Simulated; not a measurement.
# SiC(111) slab, H on both faces (150 atoms): from LDA to hybrid functionals, part 2 of 3

What does exact exchange change in SiC(111) slab, H on both faces (150 atoms)?

Kohn-Sham DFT, PBE+D3(BJ), PAW (set soft_2), plane waves.

The cell: 50 Si, 50 C and 50 H. Sampling is at Γ alone, for a cell whose shortest periodic width is 13 Å.

So far. Step 3 (Functional HSE06+D3(BJ)): Forces differ from the reference by 69 meV/Å r.m.s., 9.6 % of their size; the gap by +1.0 eV. It took 5.8 min and 17 cycles; the reference's time can't be set against it, since the two runs asked for unlike analyses.

### 4. Functional r2SCAN+D3(BJ) (500 eV)

The meta-GGA r2SCAN uses the kinetic energy density as well as the density and its gradient. Besides, the parameters of the dispersion term change with the functional and the cutoff goes from 420 to 500 eV.

This step: Kohn-Sham DFT, r2SCAN+D3(BJ), PAW (set soft_2), plane waves.

Input file input.yaml:

```yaml
crystal:
  lattice:
    - [15.41493, 0.0, 0.0]
    - [7.70746, 13.34972, 0.0]
    - [0.0, 0.0, 15.71656]
  atoms:
    [... the 150 atom lines of step 2 ...]
kpoints:
  mp_grid: { grid: [1, 1, 1] }
hamiltonian:
  xc: r2scan
  dispersion: d3bj
scf:
  occupations: { method: fixed }
output:
  forces: true
  populations: true
  dos:
    method: { smearing: { sigma: 0.08 } }
    de: 0.1
    projected:
      site_lists:
        C: [C]
        H: [H]
        Si: [Si]
        hydrogen: [100, 101, 102, 103, 104, 105, 106, 107, 108, 109, 110, 111, 112, 113, 114, 115, 116, 117, 118, 119, 120, 121, 122, 123, 124, 125, 126, 127, 128, 129, 130, 131, 132, 133, 134, 135, 136, 137, 138, 139, 140, 141, 142, 143, 144, 145, 146, 147, 148, 149]
  eigenvalues: true
```

Started as:

```
$ dft run input.yaml --threads 4 --pin off --max-ram 8192MiB --backend cpu --events-out ev --progress --plain --runs-dir out
```

Numbers of over 12 decimals in the logs are rounded to 6 here.

The log of the run:

```text
Warning: the engine holds no damping parameters fitted to this dispersion correction and functional, so the run takes those fitted to r2scan beside the three-body term, which d3bj leaves out (hamiltonian.dispersion, under Limitations)
[...]
Crystal: 150 atoms, lattice volume = 3234.232 Å³
Basis set: ecut = 500 eV, 82041 PW (Γ), exchange–correlation on 480×480×480 points (64 copies of the dense FFT grid, shifted against one another)
Bands: 375, of which v1, the nominal top of the filled ones, is band 225 counted from 1 (224 counted from 0)
Symmetry: 1 space group operations
[...]
k-points: 1
[...]
SCF iter   1: F=—  HF=-45370.200817 eV  |F-HF|=—  |Δ(HF+E_count)|=         —  Δρ=5.09e-3  dr2=1.57e0  dr2_τ=1.04e1  ethr=1.77e-3  ⟨swp⟩=5.0  Hψ=1618  notcnv=0  defer=144
[...]
SCF iter   7: F=—  HF=-45370.814929 eV  |F-HF|=—  |Δ(HF+E_count)|=   3.83e-5  Δρ=6.47e-6  dr2=2.70e-6  dr2_τ=1.53e-7  ethr=2.29e-9  ⟨swp⟩=2.0  Hψ=456  notcnv=0  defer=144
SCF iter   8: F=-45370.814931 eV  HF=-45370.814931 eV  |F-HF|=1.68e-7  |Δ(HF+E_count)|=   1.76e-6  Δρ=1.61e-6  dr2=7.93e-8  dr2_τ=3.77e-9  ethr=2.22e-11  ⟨swp⟩=33.0  Hψ=4804  notcnv=0
SCF 1 converged in 8 iterations: F = -45370.814931 eV  dr2 = 7.93e-8
[...]
SCF converged after 8 iterations
Free energy (F): -45370.814931 eV
[...]
Internal energy: -45370.814931 eV  (E = F + TS)
E sigma→0 (E₀):  -45370.814931 eV
Fermi energy:    -0.170862 eV
[...]
Σ components = -45370.814931   (vs F -45370.814931, Δ=0.00e0)
--- Forces (eV/Å), atoms counted from 1 ---
  atom   1  Si     1.30736340     0.61173069    -0.28226765
  atom   2  C     -0.32385700    -0.16739765    -0.12466686
  atom   3  Si     1.03485604    -0.13818481     0.99024345
  atom   4  C     -0.26763348    -1.09949031     0.02883831
[...]
atom 150  H      0.13877378     0.10730879    -0.40719571
  max |Σ_I F_I| component: 1.01e-4 eV/Å
--- Band table (eV) ---
[...]
--- Löwdin populations: 150 sites ---
  site symbol       q [e]
     0     Si      2.8570
     1      C      4.9687
     2     Si      3.0345
[...]
149      H      1.1053
  spilling = 0.012029 (of n_electrons = 450.000000)
```

Wall time 2 min (4 threads of Intel Xeon Platinum 8488C (Sapphire Rapids), shared host); peak memory 6.6 GiB.

Notices of the run: dispersion damping borrowed.

Forces differ from the reference by 69 meV/Å r.m.s., 9.7 % of their size; the gap by +0.39 eV. It took 2 min and 8 cycles; the reference's time can't be set against it, since the two runs asked for unlike analyses.

### 5. Functional LDA (no dispersion)

LDA has no gradient correction and tends to overbind. Besides, the dispersion term is dropped.

This step: Kohn-Sham DFT, LDA, PAW (set soft_2), plane waves.

Edit input.yaml of step 4 so:

```diff
@@ -10,4 +10,3 @@
 hamiltonian:
-  xc: r2scan
-  dispersion: d3bj
+  xc: lda
 scf:
```

The log of the run:

```text
[...]
Crystal: 150 atoms, lattice volume = 3234.232 Å³
Basis set: ecut = 420 eV, 63161 PW (Γ)
Bands: 375, of which v1, the nominal top of the filled ones, is band 225 counted from 1 (224 counted from 0)
Symmetry: 1 space group operations
[...]
k-points: 1
[...]
SCF iter   1: F=—  HF=-43383.118319 eV  |F-HF|=—  |Δ(HF+E_count)|=         —  Δρ=5.62e-3  dr2=1.11e0  ethr=1.77e-3  ⟨swp⟩=5.0  Hψ=1583  notcnv=0  defer=144
[...]
SCF iter   8: F=—  HF=-43382.841509 eV  |F-HF|=—  |Δ(HF+E_count)|=   4.25e-7  Δρ=1.51e-6  dr2=1.26e-7  ethr=2.40e-10  ⟨swp⟩=2.0  Hψ=449  notcnv=0  defer=144
SCF iter   9: F=-43382.841509 eV  HF=-43382.841509 eV  |F-HF|=4.82e-9  |Δ(HF+E_count)|=   1.13e-8  Δρ=4.94e-7  dr2=1.17e-8  ethr=2.22e-11  ⟨swp⟩=33.0  Hψ=4489  notcnv=0
SCF 1 converged in 9 iterations: F = -43382.841509 eV  dr2 = 1.17e-8
[...]
SCF converged after 9 iterations
Free energy (F): -43382.841509 eV
[...]
Internal energy: -43382.841509 eV  (E = F + TS)
E sigma→0 (E₀):  -43382.841509 eV
Fermi energy:    -0.178038 eV
[...]
Σ components = -43382.841509   (vs F -43382.841509, Δ=0.00e0)
--- Forces (eV/Å), atoms counted from 1 ---
  atom   1  Si     1.23643181     0.57933003    -0.18134981
  atom   2  C     -0.31470227    -0.16244595     0.21128445
  atom   3  Si     0.98204581    -0.14038816     0.60289918
  atom   4  C     -0.25556889    -1.04910530    -0.01643604
[...]
atom 150  H      0.11724933     0.09391321    -0.17831959
  max |Σ_I F_I| component: 5.06e-4 eV/Å
--- Band table (eV) ---
[...]
--- Löwdin populations: 150 sites ---
  site symbol       q [e]
     0     Si      2.9347
     1      C      4.9298
     2     Si      3.1266
[...]
149      H      1.0740
  spilling = 0.010792 (of n_electrons = 450.000000)
```

The job ended after 29 s (4 threads; peak memory 3.4 GiB; 1.8 min of CPU time).

Keys that differ from the reference: hamiltonian.dispersion removed and hamiltonian.xc = "lda".

Forces differ from the reference by 116 meV/Å r.m.s., 16 % of their size; the gap by -0.072 eV.

### 6. Functional PBE0+D3(BJ)

PBE0 mixes in a quarter of exact exchange at all ranges.

This step: Kohn-Sham DFT, PBE0+D3(BJ), PAW (set soft_2), plane waves.

Edit input.yaml of step 5 so:

```diff
@@ -10,3 +10,4 @@
 hamiltonian:
-  xc: lda
+  xc: pbe0
+  dispersion: d3bj
 scf:
```

The log of the run:

```text
[...]
Crystal: 150 atoms, lattice volume = 3234.232 Å³
Basis set: ecut = 420 eV, 63161 PW (Γ), exchange–correlation on 216×216×216 points (8 copies of the dense FFT grid, shifted against one another)
Bands: 375, of which v1, the nominal top of the filled ones, is band 225 counted from 1 (224 counted from 0)
Symmetry: 1 space group operations
[...]
k-points: 1
[...]
SCF iter   1: F=—  HF=-45172.849428 eV  |F-HF|=—  |Δ(HF+E_count)|=         —  Δρ=3.40e-3  dr2=9.32e-1  ethr=1.77e-3  ⟨swp⟩=11.0  Hψ=2397  notcnv=0
[...]
SCF iter   4: F=—  HF=-45172.688200 eV  |F-HF|=—  |Δ(HF+E_count)|=   6.05e-3  Δρ=2.10e-4  dr2=1.66e-3  ethr=2.96e-6  ⟨swp⟩=8.0  Hψ=1197  notcnv=0
SCF iter   5: F=-45172.689357 eV  HF=-45172.689507 eV  |F-HF|=1.50e-4  |Δ(HF+E_count)|=   1.31e-3  Δρ=6.39e-5  dr2=3.26e-4  ethr=3.68e-7  ⟨swp⟩=9.0  Hψ=1387  notcnv=0
SCF 1 stopped early in 5 iterations: F = -45172.689357 eV  dr2 = 3.26e-4
[...]
Exchange kernel: α = 0.2500, full range, Wigner–Seitz truncation, v(0) = 7526.4069 eV·Å³, q-mesh 1×1×1, nearest image of the exchange supercell L = 15.41 Å, pair-density grid 72×72×75, without the augmentation charges, whose exchange is taken in its separable form (sized by the pseudopotential files, 90×90×108 at the most)
Frozen-core exchange: fock
SCF iter   1: F=—  HF=-45217.641120 eV  |F-HF|=—  |Δ(HF+E_count)|=         —  Δρ=3.19e-3  dr2=1.94e-1  ethr=7.25e-7  ⟨swp⟩=14.0  Hψ=2654  notcnv=0
[...]
SCF iter   6: F=—  HF=-45217.744529 eV  |F-HF|=—  |Δ(HF+E_count)|=   3.07e-3  Δρ=7.40e-5  dr2=1.91e-4  ethr=1.01e-7  ⟨swp⟩=6.0  Hψ=1432  notcnv=0
SCF iter   7: F=-45217.744479 eV  HF=-45217.744479 eV  |F-HF|=2.10e-7  |Δ(HF+E_count)|=   5.02e-5  Δρ=1.86e-5  dr2=3.17e-5  ethr=3.84e-8  ⟨swp⟩=5.0  Hψ=989  notcnv=0
SCF 2 stopped early in 7 iterations: F = -45217.744479 eV  dr2 = 3.17e-5
[...]
hybrid outer 1: dexx = +1.973e-1 eV, tail = 9.47e-5 eV
[...]
Frozen-core exchange: fock
SCF iter   1: F=—  HF=-45217.743627 eV  |F-HF|=—  |Δ(HF+E_count)|=         —  Δρ=1.55e-5  dr2=1.58e-5  ethr=1.05e-7  ⟨swp⟩=11.0  Hψ=1066  notcnv=0
[...]
SCF iter   4: F=-45217.743624 eV  HF=-45217.743624 eV  |F-HF|=1.07e-8  |Δ(HF+E_count)|=   6.16e-8  Δρ=4.63e-7  dr2=1.85e-8  ethr=5.09e-11  ⟨swp⟩=7.0  Hψ=1202  notcnv=0  defer=1
SCF 3 converged in 4 iterations: F = -45217.743624 eV  dr2 = 1.85e-8
[...]
Free energy (F): -45217.743624 eV
Frozen-core exchange: fock
[...]
Internal energy: -45217.743624 eV  (E = F + TS)
E sigma→0 (E₀):  -45217.743624 eV
Fermi energy:    -1.008721 eV
[...]
Σ components = -45217.743624   (vs F -45217.743624, Δ=-1.46e-11)
--- Forces (eV/Å), atoms counted from 1 ---
  atom   1  Si     1.32390039     0.61771482    -0.17372023
  atom   2  C     -0.33114118    -0.17262345    -0.14247726
  atom   3  Si     1.04933389    -0.14054153     0.86835683
  atom   4  C     -0.27442965    -1.12173731     0.01619223
[...]
atom 150  H      0.13794452     0.10711618    -0.41216633
  max |Σ_I F_I| component: 4.42e-4 eV/Å
--- Band table (eV) ---
[...]
--- Löwdin populations: 150 sites ---
  site symbol       q [e]
     0     Si      2.8747
     1      C      4.9564
     2     Si      3.0483
[...]
149      H      1.1007
  spilling = 0.011971 (of n_electrons = 450.000000)
```

Run time: 5.6 min. Hardware: 4 threads; peak memory 5 GiB.

Forces differ from the reference by 72 meV/Å r.m.s., 10 % of their size; the gap by +1.7 eV. It took 5.6 min and 16 cycles; the reference's time can't be set against it, since the two runs asked for unlike analyses.

### 7. Functional PBEsol+D3(BJ)

PBEsol restores the gradient expansion of exchange for slowly varying densities and usually gives shorter bonds in solids than PBE. Besides, the parameters of the dispersion term change with the functional.

This step: Kohn-Sham DFT, PBEsol+D3(BJ), PAW (set soft_2), plane waves.

Edit input.yaml of step 6 so:

```diff
@@ -10,3 +10,3 @@
 hamiltonian:
-  xc: pbe0
+  xc: pbesol
   dispersion: d3bj
```

The log of the run:

```text
[...]
Crystal: 150 atoms, lattice volume = 3234.232 Å³
Basis set: ecut = 420 eV, 63161 PW (Γ), exchange–correlation on 216×216×216 points (8 copies of the dense FFT grid, shifted against one another)
Bands: 375, of which v1, the nominal top of the filled ones, is band 225 counted from 1 (224 counted from 0)
Symmetry: 1 space group operations
[...]
k-points: 1
[...]
SCF iter   1: F=—  HF=-44228.857870 eV  |F-HF|=—  |Δ(HF+E_count)|=         —  Δρ=4.82e-3  dr2=1.21e0  ethr=1.77e-3  ⟨swp⟩=5.0  Hψ=1583  notcnv=0  defer=144
[...]
SCF iter   7: F=—  HF=-44228.620806 eV  |F-HF|=—  |Δ(HF+E_count)|=   6.91e-4  Δρ=4.17e-6  dr2=7.46e-7  ethr=1.96e-9  ⟨swp⟩=2.0  Hψ=456  notcnv=0  defer=144
SCF iter   8: F=-44228.620806 eV  HF=-44228.620806 eV  |F-HF|=1.57e-8  |Δ(HF+E_count)|=   4.64e-7  Δρ=1.15e-6  dr2=4.91e-8  ethr=2.22e-11  ⟨swp⟩=40.0  Hψ=4539  notcnv=0
SCF 1 converged in 8 iterations: F = -44228.620806 eV  dr2 = 4.91e-8
[...]
SCF converged after 8 iterations
Free energy (F): -44228.620806 eV
[...]
Internal energy: -44228.620806 eV  (E = F + TS)
E sigma→0 (E₀):  -44228.620806 eV
Fermi energy:    -0.005990 eV
[...]
Σ components = -44228.620806   (vs F -44228.620806, Δ=0.00e0)
--- Forces (eV/Å), atoms counted from 1 ---
  atom   1  Si     1.25545378     0.58386287    -0.12365218
  atom   2  C     -0.31359615    -0.17233755     0.02532367
  atom   3  Si     1.01298077    -0.15261115     0.70868467
  atom   4  C     -0.25642205    -1.06974505    -0.01463227
[...]
atom 150  H      0.11912537     0.09536632    -0.15918118
  max |Σ_I F_I| component: 3.61e-4 eV/Å
--- Band table (eV) ---
[...]
--- Löwdin populations: 150 sites ---
  site symbol       q [e]
     0     Si      2.9270
     1      C      4.9306
     2     Si      3.1113
[...]
149      H      1.0812
  spilling = 0.011086 (of n_electrons = 450.000000)
```

Wall time 29 s (4 threads); peak memory 3.7 GiB; 1.9 min of CPU time.

Forces differ from the reference by 70 meV/Å r.m.s., 9.8 % of their size; the gap by -0.11 eV.

### 8. The ladder side by side

Each row is set against the plane-wave reference (Kohn-Sham DFT, PBE+D3(BJ), PAW (set soft_2), plane waves; r.m.s. force component 0.717 eV/Å). Times are for 4 threads of Intel Xeon Platinum 8488C (Sapphire Rapids), shared host. The reference's time includes grids, which some other runs skip.

```
                              run  Δ force, r.m.s. (meV/Å)  share of r.m.s. force (%)  Δ gap (eV)  cycles     time  host memory (GiB)
                        reference                        -                          -           -       8     33 s                3.6
          functional HSE06+D3(BJ)                     69.0                       9.62        1.00      17  5.8 min                5.0
functional r2SCAN+D3(BJ) (500 eV)                     69.4                       9.69       0.390       8    2 min                6.6
   functional LDA (no dispersion)                      116                       16.2      -0.072       9     29 s                3.4
           functional PBE0+D3(BJ)                     71.9                       10.0        1.75      16  5.6 min                5.0
         functional PBEsol+D3(BJ)                     70.3                       9.81      -0.107       8     29 s                3.7
```

[end of part 2 of 3]

[Logs are printed without paths, hosts, clocks, repeated set-up lines and the standing remarks that a program may print on its own settings, such as how far it seeks lower states.]

[Hosts, paths, dates, database ids (printed as entryN), source tags and the programs' standing remarks are cut or masked in the printed files.]
